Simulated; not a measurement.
## Simulated STM of 2 layers of LiF on Au(100)

Wanted: filled- and empty-state images of 2 layers of LiF on Au(100).

Main program and level: unnamed code; plane-wave DFT, PBE-D3(BJ), built-in PAW, in the first sound run; inputs show where later runs differ.

### 1. Set-up

The cell holds 8 atoms: 4 Au, 2 F and 2 Li. Cell: a = 2.850 Å, b = 2.850 Å, c = 27.735 Å, α = 90.0°, β = 90.0°, γ = 90.0°. Vacuum lies along c.

### 2. Relaxation

The structure is relaxed first, because levels and dipoles at a surface follow the positions of the outer atoms.

input.yaml reads:

```yaml
crystal:
  lattice:
    - [2.84964033, 0.0, 0.0]
    - [0.0, 2.84964033, 0.0]
    - [0.0, 0.0, 27.735]
  atoms:
    - { symbol: Au, position: [0.5, 0.5, 0.3064719668] }
    - { symbol: Au, position: [0.0, 0.0, 0.3800252389] }
    - { symbol: Au, position: [0.5, 0.5, 0.4535785109] }
    - { symbol: Au, position: [0.0, 0.0, 0.5271317829] }
    - { symbol: F, position: [0.0, 0.0, 0.6208761493] }
    - { symbol: Li, position: [0.5, 0.5, 0.6208761493] }
    - { symbol: F, position: [0.5, 0.5, 0.6935280332] }
    - { symbol: Li, position: [0.0, 0.0, 0.6935280332] }
kpoints:
  mp_grid: { grid: [10, 10, 1] }
hamiltonian:
  xc: pbe
  dispersion: d3bj
scf:
  occupations: { method: fermi_dirac, width: 0.1 }
  convergence: { dr2_threshold: 1.0e-08 }
efield:
  axis: 3
  dipole_correction: true
  ramp_position: 0.97
  ramp_width: 0.06
relax:
  f_tol: 0.015
  max_steps: 90
  constraints: [{ sites: [0, 1] }]
output:
  write_potential: true
  write_density: true
  volumetric_format: npy
```

Started as:

```sh
> dft run input.yaml --threads 2 --pin off --max-ram 3072MiB --backend cpu --events-out ev --progress --plain --runs-dir out
```

Numbers of over 12 decimals in the logs are rounded to 6 here.

Log:

```text
Engine: dft, aarch64-unknown-linux-gnu
Pseudopotentials: kind: paw
Pseudopotential: Au, paw, valence charge 19, recommended cutoff 420 eV (normal), Au.paw
Pseudopotential: F, paw, valence charge 7, recommended cutoff 420 eV (normal), F.paw
Pseudopotential: Li, paw, valence charge 3, recommended cutoff 420 eV (normal), Li.paw
Functional definition: PBE
  parameter kappa = 0.804
  parameter beta = 0.066725
  exchange = pbe_x(kappa = kappa, mu = beta*pi^2/3)
  correlation = pbe_c(beta = beta)
Crystal: 8 atoms, lattice volume = 225.221 Å³
Basis set: ecut = 420 eV, 4425 PW (Γ), exchange–correlation on 40×40×384 points (8 copies of the dense FFT grid, shifted against one another)
Bands: 58, of which v1, the nominal top of the filled ones, is band 48 counted from 1 (47 counted from 0)
Symmetry: 8 space group operations
Space group: P4mm (ITA 99), of the structure as read, at distance tolerance 6.1e-5 Å
k-points: 21 of 100
Non-local potential: Au, projectors of the file, l = 0: 3, l = 1: 2, l = 2: 2, l = 3: 1
Non-local potential: F, projectors of the file, l = 0: 2, l = 1: 2, l = 2: 1
Non-local potential: Li, projectors of the file, l = 0: 3, l = 1: 2, l = 2: 1
PAW form: soft (Blöchl's): semilocal exchange-correlation on the pseudo side does not see the compensation charge
PAW one-centre angular grid: Au, 590 points (default); XC on 64 Gauss nodes
PAW one-centre angular grid: F, 110 points (default); XC on 64 Gauss nodes
PAW one-centre angular grid: Li, 110 points (default); XC on 64 Gauss nodes
Initial density: superposition of atomic densities (neutral atoms: chi_scale 0, normalization atom), corrected by the library's trained network
Initial wavefunctions: pseudopotential atomic-orbital guess
Functional: x = pbe(κ = 0.804, μ = 0.219515), c = pbe(β = 0.066725)
SCF iter   1: F=—  HF=-54631.025210 eV  |F-HF|=—  |Δ(HF+E_count)|=         —  Δρ=3.33e-3  dr2=3.81e-1  ethr=1.77e-3  p=0.061 e·Å  D=4.93e-2 V/Å  ΔV_dip=-1.37 eV  dr2_dipole=8.96e-2  V_vac-E_F(+/−)=3.19/4.56 eV  ⟨swp⟩=8.0  Hψ=5153  notcnv=0  defer=20
efield: sawtooth ramp at fractional position 0.9700 (set: `efield.ramp_position`, or a place that a band, a saddle search or an elastic batch's reference lends), width 0.0600; the density the first Hamiltonian is built on has a dipole p = 0.061 e·Å; the dipole correction subtracts the counter field D = 4.93e-2 V/Å, which shifts the + side's vacuum level by -1.37 eV against the − side's; the planar-averaged density in the ramp window peaks in size at 7.9e-6 e/Å³
preconditioner: auto → LDOS  [metal: Δε(μ)=0.103 eV  Ē_g=10.715 eV  σ=0.100 eV  W_gap=0.25  n_scr=48 (ndim 8)  ℏωp=19.2 eV  f_vac=0.512  D(μ)=1.32/eV (n_scr^D=8)  β→1.0]
SCF iter   2: F=—  HF=-54631.011627 eV  |F-HF|=—  |Δ(HF+E_count)|=   1.36e-2  Δρ=2.12e-3  dr2=2.38e-2  ethr=3.96e-4  p=0.093 e·Å  D=7.45e-2 V/Å  ΔV_dip=-2.07 eV  dr2_dipole=7.41e-4  V_vac-E_F(+/−)=2.97/5.04 eV  ⟨swp⟩=2.5  Hψ=1628  notcnv=0  defer=59
SCF iter   3: F=—  HF=-54631.010300 eV  |F-HF|=—  |Δ(HF+E_count)|=   1.33e-3  Δρ=9.18e-4  dr2=3.09e-3  ethr=2.48e-5  p=0.086 e·Å  D=6.95e-2 V/Å  ΔV_dip=-1.93 eV  dr2_dipole=7.68e-5  V_vac-E_F(+/−)=3.05/4.98 eV  ⟨swp⟩=2.0  Hψ=1896  notcnv=0  defer=59
SCF iter   4: F=—  HF=-54631.009704 eV  |F-HF|=—  |Δ(HF+E_count)|=   5.96e-4  Δρ=2.68e-4  dr2=2.11e-4  ethr=3.22e-6  p=0.090 e·Å  D=7.23e-2 V/Å  ΔV_dip=-2.00 eV  dr2_dipole=1.30e-5  V_vac-E_F(+/−)=3.01/5.01 eV  ⟨swp⟩=2.1  Hψ=1962  notcnv=0  defer=57
SCF iter   5: F=—  HF=-54631.009664 eV  |F-HF|=—  |Δ(HF+E_count)|=   3.99e-5  Δρ=5.13e-5  dr2=8.66e-6  ethr=2.20e-7  p=0.090 e·Å  D=7.25e-2 V/Å  ΔV_dip=-2.01 eV  dr2_dipole=1.82e-6  V_vac-E_F(+/−)=3.01/5.02 eV  ⟨swp⟩=3.2  Hψ=2176  notcnv=0  defer=57
SCF iter   6: F=—  HF=-54631.009470 eV  |F-HF|=—  |Δ(HF+E_count)|=   1.93e-4  Δρ=3.46e-5  dr2=2.57e-6  ethr=9.02e-9  p=0.090 e·Å  D=7.26e-2 V/Å  ΔV_dip=-2.01 eV  dr2_dipole=3.84e-8  V_vac-E_F(+/−)=3.01/5.02 eV  ⟨swp⟩=2.1  Hψ=2026  notcnv=0  defer=57
SCF iter   7: F=—  HF=-54631.009470 eV  |F-HF|=—  |Δ(HF+E_count)|=   8.45e-8  Δρ=8.39e-6  dr2=1.31e-7  ethr=2.68e-9  p=0.090 e·Å  D=7.27e-2 V/Å  ΔV_dip=-2.02 eV  dr2_dipole=2.80e-11  V_vac-E_F(+/−)=3.01/5.03 eV  ⟨swp⟩=2.0  Hψ=1755  notcnv=0  defer=57
SCF iter   8: F=—  HF=-54631.009470 eV  |F-HF|=—  |Δ(HF+E_count)|=   8.90e-8  Δρ=3.80e-6  dr2=2.84e-8  ethr=1.37e-10  p=0.090 e·Å  D=7.27e-2 V/Å  ΔV_dip=-2.02 eV  dr2_dipole=1.88e-11  V_vac-E_F(+/−)=3.01/5.03 eV  ⟨swp⟩=2.7  Hψ=1847  notcnv=0  defer=57
SCF iter   9: F=-54631.009470 eV  HF=-54631.009470 eV  |F-HF|=1.24e-8  |Δ(HF+E_count)|=   2.59e-8  Δρ=8.32e-7  dr2=1.44e-9  ethr=1.04e-11  p=0.090 e·Å  D=7.27e-2 V/Å  ΔV_dip=-2.02 eV  dr2_dipole=2.43e-11  V_vac-E_F(+/−)=3.01/5.03 eV  ⟨swp⟩=9.8  Hψ=8134  notcnv=0
SCF 1 converged in 9 iterations: F = -54631.009470 eV  dr2 = 1.44e-9
  greatest PAW one-centre occupation: 1.000 electrons in one spin orbital (limit 2), on the Au atom at site 2 (counted from 0), in its partial waves of l = 0
relax step   1: F+E_penalty+E_count = -54631.00947044 eV  Δ(F+E_penalty+E_count) = +0.000e0 eV  max|allowed force component| = 4.229e-1 eV/Å  Δτ_max = 0.0000 Å  (9 SCF iters, accepted)
Initial density: handed on by an earlier stage of this run
Initial wavefunctions: those handed on with the density
iter 1 solved again at ethr=2.82e-4 eV; its pass at ethr=3.10e-3 eV (dr2=2.71e-1 eV) is discarded
SCF iter   1: F=—  HF=-54631.142298 eV  |F-HF|=—  |Δ(HF+E_count)|=         —  Δρ=8.04e-3  dr2=2.71e-1  ethr=2.82e-4  p=0.090 e·Å  D=7.27e-2 V/Å  ΔV_dip=-2.02 eV  dr2_dipole=7.83e-4  V_vac-E_F(+/−)=2.99/5.01 eV  ⟨swp⟩=1.0  Hψ=4988  notcnv=0  defer=60
efield: sawtooth ramp at fractional position 0.9700 (set: `efield.ramp_position`, or a place that a band, a saddle search or an elastic batch's reference lends), width 0.0600; the density the first Hamiltonian is built on has a dipole p = 0.090 e·Å; the dipole correction subtracts the counter field D = 7.27e-2 V/Å, which shifts the + side's vacuum level by -2.02 eV against the − side's; the planar-averaged density in the ramp window peaks in size at 1.3e-5 e/Å³
preconditioner: auto → LDOS  [metal: Δε(μ)=0.016 eV  Ē_g=10.701 eV  σ=0.100 eV  W_gap=0.04  n_scr=48 (ndim 8)  ℏωp=19.2 eV  f_vac=0.506  D(μ)=1.43/eV (n_scr^D=8)  β→1.0]
SCF iter   2: F=—  HF=-54631.126312 eV  |F-HF|=—  |Δ(HF+E_count)|=   1.60e-2  Δρ=6.21e-3  dr2=1.78e-1  ethr=2.82e-4  p=0.001 e·Å  D=4.35e-4 V/Å  ΔV_dip=-0.01 eV  dr2_dipole=4.54e-4  V_vac-E_F(+/−)=5.01/5.02 eV  ⟨swp⟩=3.7  Hψ=3272  notcnv=0  defer=63
[...]
SCF iter   6: F=—  HF=-54631.087601 eV  |F-HF|=—  |Δ(HF+E_count)|=   1.80e-4  Δρ=4.22e-5  dr2=5.29e-6  ethr=3.78e-8  p=0.029 e·Å  D=2.36e-2 V/Å  ΔV_dip=-0.65 eV  dr2_dipole=7.72e-7  V_vac-E_F(+/−)=4.39/5.05 eV  ⟨swp⟩=2.5  Hψ=1875  notcnv=0  defer=57
SCF iter   7: F=—  HF=-54631.087584 eV  |F-HF|=—  |Δ(HF+E_count)|=   1.64e-5  Δρ=1.36e-5  dr2=9.76e-7  ethr=5.51e-9  p=0.029 e·Å  D=2.36e-2 V/Å  ΔV_dip=-0.65 eV  dr2_dipole=2.94e-7  V_vac-E_F(+/−)=4.39/5.05 eV  ⟨swp⟩=2.1  Hψ=1704  notcnv=0  defer=57
SCF iter   8: F=—  HF=-54631.087585 eV  |F-HF|=—  |Δ(HF+E_count)|=   3.06e-7  Δρ=4.91e-6  dr2=1.13e-7  ethr=1.02e-9  p=0.029 e·Å  D=2.36e-2 V/Å  ΔV_dip=-0.65 eV  dr2_dipole=2.45e-8  V_vac-E_F(+/−)=4.39/5.05 eV  ⟨swp⟩=2.0  Hψ=1575  notcnv=0  defer=57
SCF iter   9: F=-54631.087585 eV  HF=-54631.087585 eV  |F-HF|=4.39e-8  |Δ(HF+E_count)|=   2.44e-8  Δρ=1.10e-6  dr2=2.93e-9  ethr=1.04e-11  p=0.029 e·Å  D=2.36e-2 V/Å  ΔV_dip=-0.65 eV  dr2_dipole=5.81e-10  V_vac-E_F(+/−)=4.39/5.05 eV  ⟨swp⟩=8.0  Hψ=8508  notcnv=0
SCF 3 converged in 9 iterations: F = -54631.087585 eV  dr2 = 2.93e-9
relax step   3: F+E_penalty+E_count = -54631.08758484 eV  Δ(F+E_penalty+E_count) = -2.073e-2 eV  max|allowed force component| = 8.471e-2 eV/Å  Δτ_max = 0.1950 Å  (9 SCF iters, accepted)
[...]
relax step   4: F+E_penalty+E_count = -54631.08957140 eV  Δ(F+E_penalty+E_count) = -1.987e-3 eV  max|allowed force component| = 3.498e-2 eV/Å  Δτ_max = 0.0644 Å  (9 SCF iters, accepted)
SCF iter   1: F=—  HF=-54631.090451 eV  |F-HF|=—  |Δ(HF+E_count)|=         —  Δρ=6.04e-4  dr2=1.64e-3  ethr=1.16e-5  p=0.039 e·Å  D=3.17e-2 V/Å  ΔV_dip=-0.88 eV  dr2_dipole=7.07e-5  V_vac-E_F(+/−)=4.17/5.05 eV  ⟨swp⟩=2.3  Hψ=2404  notcnv=0  defer=59
efield: sawtooth ramp at fractional position 0.9700 (set: `efield.ramp_position`, or a place that a band, a saddle search or an elastic batch's reference lends), width 0.0600; the density the first Hamiltonian is built on has a dipole p = 0.039 e·Å; the dipole correction subtracts the counter field D = 3.17e-2 V/Å, which shifts the + side's vacuum level by -0.88 eV against the − side's; the planar-averaged density in the ramp window peaks in size at 1.5e-5 e/Å³
preconditioner: auto → LDOS  [metal: Δε(μ)=0.155 eV  Ē_g=10.799 eV  σ=0.100 eV  W_gap=0.37  n_scr=48 (ndim 8)  ℏωp=19.2 eV  f_vac=0.498  D(μ)=1.47/eV (n_scr^D=8)  β→1.0]
SCF iter   2: F=—  HF=-54631.090281 eV  |F-HF|=—  |Δ(HF+E_count)|=   1.69e-4  Δρ=4.18e-4  dr2=1.18e-3  ethr=1.71e-6  p=0.026 e·Å  D=2.09e-2 V/Å  ΔV_dip=-0.58 eV  dr2_dipole=4.73e-5  V_vac-E_F(+/−)=4.47/5.05 eV  ⟨swp⟩=3.0  Hψ=2154  notcnv=0  defer=58
SCF iter   3: F=—  HF=-54631.089807 eV  |F-HF|=—  |Δ(HF+E_count)|=   4.74e-4  Δρ=8.38e-5  dr2=1.81e-5  ethr=1.23e-6  p=0.033 e·Å  D=2.67e-2 V/Å  ΔV_dip=-0.74 eV  dr2_dipole=7.77e-7  V_vac-E_F(+/−)=4.31/5.05 eV  ⟨swp⟩=2.2  Hψ=1796  notcnv=0  defer=58
SCF iter   4: F=—  HF=-54631.089821 eV  |F-HF|=—  |Δ(HF+E_count)|=   1.41e-5  Δρ=3.50e-5  dr2=2.65e-6  ethr=1.88e-8  p=0.033 e·Å  D=2.66e-2 V/Å  ΔV_dip=-0.74 eV  dr2_dipole=2.53e-7  V_vac-E_F(+/−)=4.31/5.05 eV  ⟨swp⟩=3.0  Hψ=2152  notcnv=0  defer=58
SCF iter   5: F=—  HF=-54631.089810 eV  |F-HF|=—  |Δ(HF+E_count)|=   1.06e-5  Δρ=8.51e-6  dr2=2.42e-7  ethr=2.76e-9  p=0.033 e·Å  D=2.65e-2 V/Å  ΔV_dip=-0.74 eV  dr2_dipole=5.33e-8  V_vac-E_F(+/−)=4.31/5.05 eV  ⟨swp⟩=2.0  Hψ=1801  notcnv=0  defer=58
SCF iter   6: F=—  HF=-54631.089811 eV  |F-HF|=—  |Δ(HF+E_count)|=   4.52e-8  Δρ=6.64e-6  dr2=7.86e-8  ethr=2.52e-10  p=0.033 e·Å  D=2.65e-2 V/Å  ΔV_dip=-0.74 eV  dr2_dipole=5.23e-9  V_vac-E_F(+/−)=4.31/5.05 eV  ⟨swp⟩=2.2  Hψ=1772  notcnv=0  defer=58
SCF iter   7: F=-54631.089811 eV  HF=-54631.089811 eV  |F-HF|=6.17e-9  |Δ(HF+E_count)|=   2.11e-9  Δρ=1.10e-6  dr2=4.65e-9  ethr=1.04e-11  p=0.033 e·Å  D=2.65e-2 V/Å  ΔV_dip=-0.74 eV  dr2_dipole=1.72e-9  V_vac-E_F(+/−)=4.31/5.05 eV  ⟨swp⟩=8.0  Hψ=8075  notcnv=0
SCF 5 converged in 7 iterations: F = -54631.089811 eV  dr2 = 4.65e-9
relax step   5: F+E_penalty+E_count = -54631.08981054 eV  Δ(F+E_penalty+E_count) = -2.391e-4 eV  max|allowed force component| = 1.302e-2 eV/Å  Δτ_max = 0.0162 Å  (7 SCF iters, accepted)
NSCF: frozen V_eff on 21 k-points
the band table was solved once a step of the walk had ended and its energy, with any forces and stress, was formed, with the checks that follow a solve (6760 applications of the Hamiltonian). They found nothing against the state; the energy, forces and stress were not computed again (output.eigenvalues in the input reference)
WARN: The output density's exchange-correlation potential varies sharply where the density is thin. Do not read a vacuum level from v_tot or v_xc, or from such a field of the output density. On a cell that repeats whose density bears no net charge and no dipole along the vacuum's axis use v_es (v_loc + v_h of the components); under efield.dipole_correction with no amplitude use v_es + v_field, which holds any externa [...]
SCF converged after 7 iterations
Free energy (F): -54631.089811 eV
Harris-Foulkes:  -54631.089811 eV  (|F-HF|=6.17e-9)
Internal energy: -54631.043096 eV  (E = F + TS)
E sigma→0 (E₀):  -54631.066453 eV
Entropy (-TS):   -0.046714 eV (-5.839 meV/atom)
Fermi energy:    4.311566 eV
Dipole field:    D = 0.026484 V/Å  (p = 0.032963 e·Å, saw-weighted, corrected)
Work function:   Φ+ = 4.3132 eV   Φ− = 5.0478 eV
Levels:          The Fermi level and band energies are counted from a zero that moves with the ramp; work functions are not
--- Per-component energies (eV) ---
  E_band       = -2288.207841
  E_kinetic    = 2878.337293
  E_local      = -158136.641016  (includes V_loc(G=0)·N_el)
  E_nonlocal   = 378.041364
  E_hartree    = 77764.537269
  E_xc         = -1093.725275
  E_vxc        = -1333.687783  (∫ρ·V_xc dr)
  E_paw        = -39270.853196  (= ΣΔE_a)
  E_vpaw       = -1605.337087  (= ΣTr[D̂ρ^β])
  E_aug_tail   = 0.010196  (compensation charges beyond the density's cutoff)
  E_efield     = 0.000436  (sawtooth field / dipole correction)
  E_vefield    = 1.987996  (∫n·V_field dr)
  E_ewald      = 62851.867396
  E_disp       = -2.617564  (pairwise vdW)
  E_smearing   = -0.046714  (= −TS)
  E_closure    = 0.000000  (closes the sum)
  Σ components = -54631.089811   (vs F -54631.089811, Δ=0.00e0)
--- Forces (eV/Å), atoms counted from 1 ---
  atom   1  Au     0.00000000     0.00000000    -0.38219589
  atom   2  Au    -0.00000000     0.00000000     0.37819525
  atom   3  Au    -0.00000000     0.00000000     0.00387282
  atom   4  Au    -0.00000000     0.00000000    -0.00497922
  atom   5  F      0.00000000     0.00000000     0.00139229
  atom   6  Li     0.00000000     0.00000000     0.00454620
  atom   7  F     -0.00000000     0.00000000    -0.01302415
  atom   8  Li    -0.00000000     0.00000000     0.01225231
  max |Σ_I F_I| component: 5.96e-5 eV/Å
--- Band table (eV; the first three rows and the last of 21) ---
  k-point 0: bands = [... 44 lower, 1.8756, 2.3128, 2.4063, 2.4745, 2.4745, 3.8015, 5.4609, 7.8458, ... 6 higher]
  k-point 1: bands = [... 44 lower, 2.0756, 2.1452, 2.2895, 2.3696, 2.5218, 4.2046, 6.0616, 8.0222, ... 6 higher]
  k-point 2: bands = [... 44 lower, 1.9100, 1.9502, 2.2743, 2.4771, 2.7394, 5.0337, 7.3539, 8.5388, ... 6 higher]
  k-point 20: bands = [... 44 lower, 3.2078, 3.2102, 6.5992, 6.5992, 8.8349, 8.8349, 9.7483, 9.7622, ... 6 higher]
--- Relaxed structure (5 steps of the walk, 5 accepted, 0 SCFs on fresh bases) ---
  F+E_penalty+E_count = -54631.08981054 eV   max|allowed force component| = 1.302e-2 eV/Å
  atoms:
    - { symbol: Au, position: [0.5, 0.5, 0.306472] }
    - { symbol: Au, position: [0.0, 0.0, 0.380025] }
    - { symbol: Au, position: [0.5, 0.5, 0.456662] }
    - { symbol: Au, position: [0, 0.0, 0.532816] }
    - { symbol: F, position: [0, 0.0, 0.635967] }
    - { symbol: Li, position: [0.5, 0.5, 0.636909] }
    - { symbol: F, position: [0.5, 0.5, 0.709714] }
    - { symbol: Li, position: [0, 0.0, 0.706889] }
```

The job ended after 1.8 min (2 threads of Arm Neoverse N1, shared host; peak memory 0.57 GiB; 3.6 min of CPU time).

Step by step:

```csv
step,energy less that of the first step (eV),largest force component (eV/Å)
1,0.0000,0.4229
2,-0.0574,0.1690
3,-0.0781,0.0847
4,-0.0801,0.0350
5,-0.0803,0.0130
```

The run keeps the 8 symmetry operations that it works with, so distortions that break them were not tested.

The atoms that moved most (Å):

```csv
atom,dx,dy,dz,length
F7,0.000,0.000,0.449,0.449
Li6,0.000,0.000,0.445,0.445
F5,0.000,0.000,0.419,0.419
Li8,0.000,0.000,0.371,0.371
Au4,0.000,0.000,0.158,0.158
Au3,0.000,0.000,0.086,0.086
```

The relaxed structure:

```cif
data_structure
_symmetry_space_group_name_H-M 'P 1'
_symmetry_Int_Tables_number 1
_cell_length_a 2.8496
_cell_length_b 2.8496
_cell_length_c 27.7350
_cell_angle_alpha 90.000
_cell_angle_beta 90.000
_cell_angle_gamma 90.000
_cell_volume 225.22
loop_
_atom_site_label
_atom_site_type_symbol
_atom_site_fract_x
_atom_site_fract_y
_atom_site_fract_z
_atom_site_occupancy
Au1 Au 0.50000 0.50000 0.30647 1
Au2 Au 0.00000 0.00000 0.38003 1
Au3 Au 0.50000 0.50000 0.45666 1
Au4 Au 0.00000 0.00000 0.53282 1
F5 F 0.00000 0.00000 0.63597 1
Li6 Li 0.50000 0.50000 0.63691 1
F7 F 0.50000 0.50000 0.70971 1
Li8 Li 0.00000 0.00000 0.70689 1
```

Numbers from this step:

```yaml
energy_at_zero_smearing: -54631.0665 eV
work_function_upper_face: 4.313 eV
work_function_lower_face: 5.048 eV
dipole_along_the_normal: 0.03296 e·Å
step_between_the_vacuum_levels: -0.7346 eV
```

The relaxation took 5 steps and lowered the energy by 0.080 eV; the largest force on the free atoms ends at 0.013 eV/Å.

The work function of the upper face is 4.31 eV.

[end of part 1 of 3]

[Logs are printed without paths, hosts, clocks, repeated set-up lines and the standing remarks that a program may print on its own settings, such as how far it seeks lower states.]

[Hosts, paths, dates, database ids (printed as entryN), source tags and the programs' standing remarks are cut or masked in the printed files.]
